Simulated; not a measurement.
## What ZnBr2 (model cell, started as rutile) distorts into

Which phase does ZnBr2 (model cell, started as rutile) fall into along its unstable mode, and how much energy does it gain?

Method: DFT PBEsol, scalar-relativistic, plane waves, PAW.

The structure was built from a prototype and need not be the compound's stable phase.

### Step 1. The starting structure

It takes space group P4_2/mnm (No. 136, tetragonal). Conventional cell: a = 6.378 Å, b = 6.378 Å, c = 3.710 Å, α = 90.00°, β = 90.00°, γ = 90.00°. Nearest to Zn lie 6 Br at 2.52 to 2.80 Å. Nearest to Br lie 3 Zn at 2.52 to 2.80 Å. Farther neighbours and most contacts between anions are not listed.

### Step 2. Response at finite wavevector

The cell comes from relaxations at this level that are not shown. The mesh has a single point along some directions, so zone-edge points there are not solved. Linear response on a 1×1×2 q mesh gives force constants as far as a supercell of that size would.

File input.yaml:

```yaml
crystal:
  lattice:
    - [6.3778174714, 0.0, 0.0]
    - [0.0, 6.3778174714, 0.0]
    - [0.0, 0.0, 3.7095408363]
  atoms:
    - { symbol: Zn, position: [0.0, 0.0, 0.0] }
    - { symbol: Zn, position: [0.5, 0.5, 0.5] }
    - { symbol: Br, position: [0.3103537835, 0.3103537835, 0.0] }
    - { symbol: Br, position: [0.6896462165, 0.6896462165, 0.0] }
    - { symbol: Br, position: [0.8103537835, 0.1896462165, 0.5] }
    - { symbol: Br, position: [0.1896462165, 0.8103537835, 0.5] }
kpoints:
  mp_grid: { grid: [4, 4, 6] }
hamiltonian:
  xc: pbesol
scf:
  occupations: { method: fixed }
output:
  eigenvalues: true
phonons:
  method: dfpt
  dielectric: true
  rigid_motions: translations
  raman: true
  qmesh: [1, 1, 2]
  temperatures: { t_max: 1000, t_step: 50 }
  qpath:
    path:
      - [[0.0, 0.0, 0.0], [0.0, 0.5, 0.0], [0.5, 0.5, 0.0], [0.0, 0.0, 0.0], [0.0, 0.0, 0.5], [0.0, 0.5, 0.5], [0.5, 0.5, 0.5], [0.0, 0.0, 0.5]]
      - [[0.0, 0.5, 0.0], [0.0, 0.5, 0.5]]
      - [[0.5, 0.5, 0.0], [0.5, 0.5, 0.5]]
    npoints: 10
```

Launch:

```
dft run input.yaml --threads 8 --pin off --max-ram 14336MiB --backend cpu --events-out ev --progress --plain --runs-dir out
```

Numbers of over 12 decimals in the logs are rounded to 6 here.

What it wrote:

```text
Warning: phonons: the dynamical matrix that this run interpolates holds no multipole term above the dipole-dipole one, and a site of this crystal is no centre of inversion, so its interpolated transverse optical and acoustic branches and sound speeds can stay off near Gamma, and the density of states and the thermodynamics with them. What a run solves at a wave vector of phonons.qpoints, Gamma apart, where the deck admits one, is free of this, and under fd what a larger phonons.supercell samples
Engine: dft, x86_64-unknown-linux-gnu
Pseudopotentials: kind: paw
Pseudopotential: Zn, paw, valence charge 12, recommended cutoff 420 eV (normal), Zn.paw
Pseudopotential: Br, paw, valence charge 7, recommended cutoff 420 eV (normal), Br.paw
Functional definition: PBEsol
  exchange = pbesol_x
  correlation = pbesol_c
Crystal: 6 atoms, lattice volume = 150.891 Å³
Basis set: ecut = 420 eV, 2969 PW (Γ), exchange–correlation on 96×96×60 points (8 copies of the dense FFT grid, shifted against one another)
Bands: 32, of which v1, the nominal top of the filled ones, is band 26 counted from 1 (25 counted from 0)
Symmetry: 16 space group operations
k-points: 52 of 96 (irreducible under 1 space group operation, time reversal used)
Non-local potential: Zn, projectors of the file, l = 0: 2, l = 1: 2, l = 2: 3, l = 3: 1
Non-local potential: Br, projectors of the file, l = 0: 2, l = 1: 2, l = 2: 2
PAW form: soft (Blöchl's): semilocal exchange-correlation on the pseudo side does not see the compensation charge
PAW frozen core: Zn, regenerated for the run's functional, and the local potential with it (the file was generated under x = pbe(κ = 0.804, μ = 0.219515), c = pbe(β = 0.066725))
PAW frozen core: Br, regenerated for the run's functional, and the local potential with it (the file was generated under x = pbe(κ = 0.804, μ = 0.219515), c = pbe(β = 0.066725))
PAW one-centre angular grid: Zn, 590 points (default); XC on 64 Gauss nodes
PAW one-centre angular grid: Br, 110 points (default); XC on 64 Gauss nodes
Initial density: superposition of atomic densities (neutral atoms: chi_scale 0, normalization atom), corrected by the library's trained network
Initial wavefunctions: pseudopotential atomic-orbital guess
Functional: x = pbesol(κ = 0.804, μ = 0.123457), c = pbesol(β = 0.046)
SCF iter   1: F=—  HF=-17512.164432 eV  |F-HF|=—  |Δ(HF+E_count)|=         —  Δρ=3.34e-3  dr2=1.58e-2  ethr=1.77e-3  ⟨swp⟩=5.9  Hψ=7235  notcnv=0  defer=210
preconditioner: auto → Resta (q_TF=auto, 2.284 Å⁻¹)  ε∞=4.8  [insulator: Δε(μ)=1.734 eV  Ē_g=11.163 eV  n_scr=38 (ndim 8)  ℏωp=21.8 eV  f_vac=0.049  ε∞_Penn≈4.8]
SCF iter   2: F=—  HF=-17512.161998 eV  |F-HF|=—  |Δ(HF+E_count)|=   2.43e-3  Δρ=1.41e-3  dr2=4.83e-3  ethr=3.03e-5  ⟨swp⟩=2.2  Hψ=3429  notcnv=0  defer=208
SCF iter   3: F=—  HF=-17512.161338 eV  |F-HF|=—  |Δ(HF+E_count)|=   6.59e-4  Δρ=1.15e-3  dr2=1.04e-3  ethr=9.29e-6  ⟨swp⟩=2.4  Hψ=2861  notcnv=0  defer=208
SCF iter   4: F=—  HF=-17512.160890 eV  |F-HF|=—  |Δ(HF+E_count)|=   4.48e-4  Δρ=2.16e-4  dr2=4.96e-5  ethr=2.00e-6  ⟨swp⟩=2.0  Hψ=2813  notcnv=0  defer=208
SCF iter   5: F=—  HF=-17512.160902 eV  |F-HF|=—  |Δ(HF+E_count)|=   1.23e-5  Δρ=7.42e-5  dr2=1.34e-5  ethr=9.54e-8  ⟨swp⟩=2.0  Hψ=2913  notcnv=0  defer=193
SCF iter   6: F=—  HF=-17512.160900 eV  |F-HF|=—  |Δ(HF+E_count)|=   2.69e-6  Δρ=1.69e-5  dr2=5.91e-7  ethr=2.58e-8  ⟨swp⟩=2.5  Hψ=3084  notcnv=0  defer=129
SCF iter   7: F=—  HF=-17512.160901 eV  |F-HF|=—  |Δ(HF+E_count)|=   1.34e-6  Δρ=3.34e-6  dr2=2.22e-8  ethr=1.14e-9  ⟨swp⟩=2.4  Hψ=2850  notcnv=0  defer=109
SCF iter   8: F=—  HF=-17512.160901 eV  |F-HF|=—  |Δ(HF+E_count)|=   1.29e-8  Δρ=7.90e-7  dr2=1.92e-9  ethr=4.27e-11  ⟨swp⟩=2.0  Hψ=2744  notcnv=0  defer=109
SCF iter   9: F=-17512.160901 eV  HF=-17512.160901 eV  |F-HF|=1.56e-10  |Δ(HF+E_count)|=   2.22e-9  Δρ=2.01e-7  dr2=9.11e-11  ethr=1.00e-12  ⟨swp⟩=14.3  Hψ=13952  notcnv=0
SCF 1 converged in 9 iterations: F = -17512.160901 eV  dr2 = 9.11e-11
  greatest PAW one-centre occupation: 0.989 electrons in one spin orbital (limit 2), on the Zn atom at site 0 (counted from 0), in its partial waves of l = 2
DFPT response loops at Γ: preconditioner auto → Resta (q_TF=auto, 2.284 Å⁻¹)  ε∞=5.8 (no band partly filled); β = 1.00, the filter's whole step (`scf.mixing.beta` (0.50) is not read by the response loops at its default; to damp them type it under 1.00, their step now; it binds the ground state too); Broyden in place of MSR1
── the response to a field inside a basis, on 8×8×12 k-points: an SCF that follows is theirs, and a resumed run solves both again ──
Bands: 27, of which v1, the nominal top of the filled ones, is band 26 counted from 1 (25 counted from 0)
k-points: 60
Initial density: handed on by an earlier stage of this run
Initial wavefunctions: pseudopotential atomic-orbital guess (no wavefunctions were taken with the density)
Eigensolver: Dense (60 Hₖ)
SCF iter   1: F=—  HF=-17512.130995 eV  |F-HF|=—  |Δ(HF+E_count)|=         —  Δρ=2.05e-4  dr2=2.33e-5  ethr=1.00e-1
preconditioner: auto → Resta (q_TF=auto, 2.284 Å⁻¹)  ε∞=7.4  [insulator: Δε(μ)=1.873 eV  Ē_g=8.647 eV  n_scr=38 (ndim 8)  ℏωp=21.8 eV  f_vac=0.048  ε∞_Penn≈7.4]
SCF iter   2: F=—  HF=-17512.131009 eV  |F-HF|=—  |Δ(HF+E_count)|=   1.41e-5  Δρ=1.37e-4  dr2=1.22e-5  ethr=4.49e-8
SCF iter   3: F=—  HF=-17512.131015 eV  |F-HF|=—  |Δ(HF+E_count)|=   6.24e-6  Δρ=5.72e-5  dr2=2.45e-6  ethr=2.34e-8
SCF iter   4: F=—  HF=-17512.131013 eV  |F-HF|=—  |Δ(HF+E_count)|=   2.25e-6  Δρ=6.77e-6  dr2=4.41e-8  ethr=4.71e-9
SCF iter   5: F=—  HF=-17512.131013 eV  |F-HF|=—  |Δ(HF+E_count)|=   1.09e-7  Δρ=1.96e-6  dr2=6.24e-9  ethr=8.48e-11
SCF iter   6: F=—  HF=-17512.131013 eV  |F-HF|=—  |Δ(HF+E_count)|=   4.58e-9  Δρ=5.09e-7  dr2=7.70e-10  ethr=1.20e-11
SCF iter   7: F=-17512.131013 eV  HF=-17512.131013 eV  |F-HF|=6.18e-11  |Δ(HF+E_count)|=  7.60e-10  Δρ=1.49e-7  dr2=7.77e-11  ethr=1.48e-12
SCF 1 converged in 7 iterations: F = -17512.131013 eV  dr2 = 7.77e-11
  greatest PAW one-centre occupation: 0.989 electrons in one spin orbital (limit 2), on the Zn atom at site 1 (counted from 0), in its partial waves of l = 2
DFPT response loops at Γ: preconditioner auto → Resta (q_TF=auto, 2.284 Å⁻¹)  ε∞=5.7 (no band partly filled); β = 1.00, the filter's whole step (`scf.mixing.beta` (0.50) is not read by the response loops at its default; to damp them type it under 1.00, their step now; it binds the ground state too); Broyden in place of MSR1
DFPT response loops at Γ: mixed as the last ones told, above
[...]
Γ frequencies (cm⁻¹): -46.08 -46.08 -3.44 0.00 0.00 0.00 59.96 76.82 85.60 85.60 87.97 87.97 150.18 164.04 170.11 187.30 194.95 194.95
  ε∞ (high-frequency dielectric tensor):
        4.936162     0.000000     0.000000
        0.000000     4.936162     0.000000
        0.000000     0.000000     5.176417
  softest optical mode at Γ: -46.08 cm⁻¹; the repairs (sum rule, projections) moved no ω² at Γ by more than (1.32 cm⁻¹)²
  Born effective charges Z* (e; rows j = field, columns β = displacement):
    site 0:
         2.60552    0.42114    0.00000
         0.42114    2.60552    0.00000
         0.00000    0.00000    2.89768
    site 1:
         2.60552   -0.42114    0.00000
        -0.42114    2.60552    0.00000
         0.00000    0.00000    2.89768
    site 2:
        -1.30276   -0.69790    0.00000
        -0.69790   -1.30276    0.00000
         0.00000    0.00000   -1.44884
    site 3:
        -1.30276   -0.69790    0.00000
        -0.69790   -1.30276    0.00000
         0.00000    0.00000   -1.44884
    site 4:
        -1.30276    0.69790    0.00000
         0.69790   -1.30276    0.00000
         0.00000    0.00000   -1.44884
    site 5:
        -1.30276    0.69790    0.00000
         0.69790   -1.30276    0.00000
         0.00000    0.00000   -1.44884
  Z* charge neutrality: 6.474e-3 e pre-enforcement
  solved inside a basis spanned on kpoints, on 8×8×12 k-points transformed towards the longest dipole: ε∞ is read to err by 2.6e-2, Z* by 3.3e-2 e (field_mesh: kpoints solves on kpoints); Z* is corrected for what the basis lacks
  Raman tensors (in the event stream and the table raman_tensors.tsv): an entry may err by 8.8e-3 Å², one of the second-order susceptibility by 1.0e-18 pm/V (basis, points and sum rule); their sum over the sites missed zero by 1.776e-15 Å² ahead of its enforcement
  optical modes at Γ without the LO–TO term, one row a degenerate level:
      ω (cm⁻¹)  modes    IR ((D/Å)²/amu)  static Raman (Å⁴/amu)  depolarisation
        -46.08      2            10.7218                 0.0000               —
         -3.44      1             0.0000                 0.2803           0.750
         59.96      1             0.0000                 0.0000               —
         76.82      1             0.0000                 0.0000               —
         85.60      2             0.2517                 0.0000               —
         87.97      2             0.0000                 4.3397           0.750
        150.18      1             0.0000               238.2765           0.012
        164.04      1             8.3502                 0.0000               —
        170.11      1             0.0000                 0.0000               —
        187.30      1             0.0000                 8.5310           0.750
        194.95      2             3.9044                 0.0000               —
  optical modes at Γ + LO–TO along q̂ = [1.0000, 0.0000, 0.0000]:
      ω (cm⁻¹)  modes    IR ((D/Å)²/amu)  static Raman (Å⁴/amu)  depolarisation
        -46.08      1             5.3609                 0.0000               —
         -3.44      1             0.0000                 0.2803           0.750
         59.96      1             0.0000                 0.0000               —
         76.82      1             0.0000                 0.0000               —
         81.78      1             0.3218                 0.0000               —
         85.60      1             0.1259                 0.0000               —
         87.97      2             0.0000                 4.3397           0.750
        107.34      1             3.1481                 0.0000               —
        150.18      1             0.0000               238.2765           0.012
        164.04      1             8.3502                 0.0000               —
        170.11      1             0.0000                 0.0000               —
        187.30      1             0.0000                 8.5310           0.750
        194.95      1             1.9522                 0.0000               —
        215.18      1             3.9690                 0.0000               —
  optical modes at Γ + LO–TO along q̂ = [0.0000, 1.0000, 0.0000]:
      ω (cm⁻¹)  modes    IR ((D/Å)²/amu)  static Raman (Å⁴/amu)  depolarisation
        -46.08      1             5.3609                 0.0000               —
         -3.44      1             0.0000                 0.2803           0.750
         59.96      1             0.0000                 0.0000               —
         76.82      1             0.0000                 0.0000               —
         81.78      1             0.3218                 0.0000               —
         85.60      1             0.1259                 0.0000               —
         87.97      2             0.0000                 4.3397           0.750
        107.34      1             3.1481                 0.0000               —
        150.18      1             0.0000               238.2765           0.012
        164.04      1             8.3502                 0.0000               —
        170.11      1             0.0000                 0.0000               —
        187.30      1             0.0000                 8.5310           0.750
        194.95      1             1.9522                 0.0000               —
        215.18      1             3.9690                 0.0000               —
  optical modes at Γ + LO–TO along q̂ = [0.0000, 0.0000, 1.0000]:
      ω (cm⁻¹)  modes    IR ((D/Å)²/amu)  static Raman (Å⁴/amu)  depolarisation
        -46.08      2            10.7218                 0.0000               —
         -3.44      1             0.0000                 0.2803           0.750
         59.96      1             0.0000                 0.0000               —
         76.82      1             0.0000                 0.0000               —
         85.60      2             0.2517                 0.0000               —
         87.97      2             0.0000                 4.3397           0.750
        150.18      1             0.0000               238.2765           0.012
        170.11      1             0.0000                 0.0000               —
        187.30      1             0.0000                 8.5310           0.750
        194.95      2             3.9044                 0.0000               —
        222.96      1             8.3502                 0.0000               —
--- Phonons (arbitrary-q DFPT): 2 irreducible q on the 1×1×2 mesh ---
  q = [0.0000, 0.0000, 0.0000] (star 1, of the zone-centre solve; hermiticity 8.77e-6, symmetrization 4.14e-6): -46.08 -46.08 -3.44 -0.00 -0.00 -0.00 59.96 76.82 85.60 85.60 87.97 87.97 150.18 164.04 170.11 187.30 194.95 194.95
  q = [0.0000, 0.0000, -0.5000] (star 1, 4 solved perturbations in 136 linear systems a pass and spin channel, the states on 40 of 96 k-point pairs; hermiticity 2.93e-7, symmetrization 1.08e-12): -51.01 -51.01 49.98 49.98 51.78 51.78 67.32 67.32 106.37 106.37 137.38 137.38 154.98 154.98 173.51 173.51 205.29 205.29
  sum rule: each row above includes the acoustic sum rule's correction from the zone centre's row sums; it moved no ω² by more than (0.39 cm⁻¹)²
  mesh force constants: q→R imaginary residual 0.00e0; ASR residual 3.614e-5 → 0.000e0 eV/Å²; symmetrization residual 4.441e-15 eV/Å²
  interpolated dispersion: 94 rows × 18 modes
  density of states and harmonic sums: on the 10×10×18 q-mesh, interpolated from the force constants of a 1×1×2 supercell (with the dipole–dipole term)
  largest difference from the sums on the solved wave vectors: F 6.83e-1 eV, S 9.12e-4 and C_V 2.29e-4 eV/K
  zero-point energy: 0.113567 eV/cell   skipped modes (ω ≤ 0): 285, of them read as no rigid motion or as one in doubt: 282 (1.337e0 modes/cell left out, lowest -52.48 cm⁻¹)   left out of the sums: 7.44e-2 of the cell's modes: C_V's classical limit lies that fraction below 3 k_B per atom; for a crystal, a wire or a layer, F and S can be off by more, and a phonons.interpolated_qmesh denser along its periods is the remedy for the sampling
[key lines of the parts left out:]
SCF converged after 9 iterations
Free energy (F): -17512.160901 eV
Fermi energy:    3.815383 eV
```

Run time: 3.2 min. Hardware: 8 threads of Intel Xeon 6975P-C (Granite Rapids), shared host; peak memory 3.6 GiB; 20 min of CPU time.

In the SCF lines HF is the Harris–Foulkes energy and dr2 the Hartree energy of the density residual, in eV; the loop may stop once dr2 is under the threshold and the program's other checks hold. Hψ counts applications of the Hamiltonian.

Numbers from this step:

```
gap on the k-mesh                                             : 1.788 eV
volume per atom                                               : 25.15 Å³
sum-rule residual before enforcement                          : 3.61e-5 eV/Å²
miss of the charge sum rule                                   : 0.006474 e
estimated error of the dielectric tensor                      : 0.02650
estimated error of the Born charges                           : 0.03295 e
point group                                                   : 4/mmm
highest optical mode at the zone centre (no LO-TO term)       : 194.9 cm⁻¹
lowest optical zone-centre mode                               : -46.08 cm⁻¹
mean high-frequency dielectric constant                       : 5.016
largest Born charge (third of the trace)                      : 2.703 e
top of the zone-centre spectrum with the field                : 223.0 cm⁻¹
lowest mode on the q mesh (acoustic modes at Γ apart)         : -51.01 cm⁻¹
highest frequency at a solved wavevector (no LO-TO term at Γ) : 205.3 cm⁻¹
```

Frequencies (cm⁻¹) solved at each irreducible wavevector; negative means imaginary. Frequencies by wavevector, by row:

| q in reciprocal lattice units | star | mode 1 | mode 2 | mode 3 | mode 4 | mode 16 | mode 17 | mode 18 |
| --- | --- | --- | --- | --- | --- | --- | --- | --- |
| 0 0 0 | 1 | -46.1 | -46.1 | -3.4 | 0 | 187.3 | 194.9 | 194.9 |
| 0 0 -0.5 | 1 | -51 | -51 | 50 | 50 | 173.5 | 205.3 | 205.3 |

Symmetry leaves 2 wavevectors to solve. The lowest mode among them, the acoustic zeros apart, lies at q = (0, 0, -0.5) and is imaginary, 51.0i cm⁻¹, so the energy falls along it.

The log warns of the k mesh: “the force constants stand on the 4×4×6 k-mesh, whose period is 9.90 times the interband length at k = (0.0000, 0.0000, 0.0000), direct gap 1.788 eV, under 14: take them and everything formed from them as unconverged”.

### Step 3. The mode frozen in, largest atomic shift 0 Å

The mode followed lies at q = (0, 0, -0.5) with frequency 51.0i cm⁻¹ and is 2-fold degenerate, the softest among the wavevectors solved. At small amplitude the distorted cell has space group no. 63 by a symmetry search on the positions. The undistorted cell that holds it gives the zero of energy on the same k mesh.

System of this step: ZnBr2 (model cell, started as rutile). The structure is tetragonal, space group P4_2/mnm (No. 136). Conventional cell: a = 6.378 Å, b = 6.378 Å, c = 3.710 Å, α = 90.00°, β = 90.00°, γ = 90.00°. Zn has 6 Br at 2.52 to 2.80 Å nearest. Br has 3 Zn at 2.52 to 2.80 Å nearest. Farther neighbours and most contacts between anions are not listed.

File input.yaml:

```yaml
crystal:
  lattice:
    - [6.3778174714, 0.0, 0.0]
    - [0.0, 6.3778174714, 0.0]
    - [0.0, 0.0, 7.4190816726]
  atoms:
    - { symbol: Zn, position: [0.0, 0.0, 0.0] }
    - { symbol: Zn, position: [0.0, 0.0, 0.5] }
    - { symbol: Zn, position: [0.5, 0.5, 0.25] }
    - { symbol: Zn, position: [0.5, 0.5, 0.75] }
    - { symbol: Br, position: [0.3103537835, 0.3103537835, 0.0] }
    - { symbol: Br, position: [0.3103537835, 0.3103537835, 0.5] }
    - { symbol: Br, position: [0.6896462165, 0.6896462165, 0.0] }
    - { symbol: Br, position: [0.6896462165, 0.6896462165, 0.5] }
    - { symbol: Br, position: [0.8103537835, 0.1896462165, 0.25] }
    - { symbol: Br, position: [0.8103537835, 0.1896462165, 0.75] }
    - { symbol: Br, position: [0.1896462165, 0.8103537835, 0.25] }
    - { symbol: Br, position: [0.1896462165, 0.8103537835, 0.75] }
kpoints:
  mp_grid: { grid: [4, 4, 4] }
hamiltonian:
  xc: pbesol
scf:
  occupations: { method: gaussian, width: 0.02 }
output:
  forces: true
  stress: true
  eigenvalues: true
```

What it wrote:

```text
[...]
Crystal: 12 atoms, lattice volume = 301.783 Å³
Basis set: ecut = 420 eV, 5909 PW (Γ), exchange–correlation on 90×90×100 points (8 copies of the dense FFT grid, shifted against one another)
Bands: 64, of which v1, the nominal top of the filled ones, is band 52 counted from 1 (51 counted from 0)
Symmetry: 32 space group operations
[...]
k-points: 18 of 64
[...]
k-point 0: bands = [... 48 lower, 3.4184, 3.4923, 3.4923, 3.8151, 5.6035, 7.3239, 7.3239, 8.3715, ... 4 higher]
  k-point 1: bands = [... 48 lower, 3.1244, 3.5285, 3.5285, 3.7336, 6.2225, 6.8790, 8.1804, 8.8756, ... 4 higher]
  k-point 2: bands = [... 48 lower, 3.4210, 3.4210, 3.4812, 3.4812, 6.7399, 6.7399, 9.0808, 9.0808, ... 4 higher]
  k-point 17: bands = [... 48 lower, 3.3703, 3.3703, 3.3703, 3.3703, 7.5982, 7.5982, 7.5982, 7.5982, ... 4 higher]
[key lines of the parts left out:]
SCF converged after 8 iterations
Free energy (F): -35024.324666 eV
Fermi energy:    4.709339 eV
P = ⅓ Tr σ = -0.0037 GPa (-0.037 kbar)
```

Elapsed: 4 s, on 8 threads; peak memory 1.3 GiB; 23 s of CPU time.

This step gave:

| Quantity | Value |
| --- | --- |
| pressure | -0.003726 GPa |
| energy from the undistorted cell | 0 meV/atom |

At this level the gap is 1.79 eV on the k-mesh of the self-consistent run, which can miss the band edges.

(Continued in part 2 of 2.)

[Logs are printed without paths, hosts, clocks, repeated set-up lines and the standing remarks that a program may print on its own settings, such as how far it seeks lower states.]

[Hosts, paths, dates, database ids (printed as entryN), source tags and the programs' standing remarks are cut or masked in the printed files.]
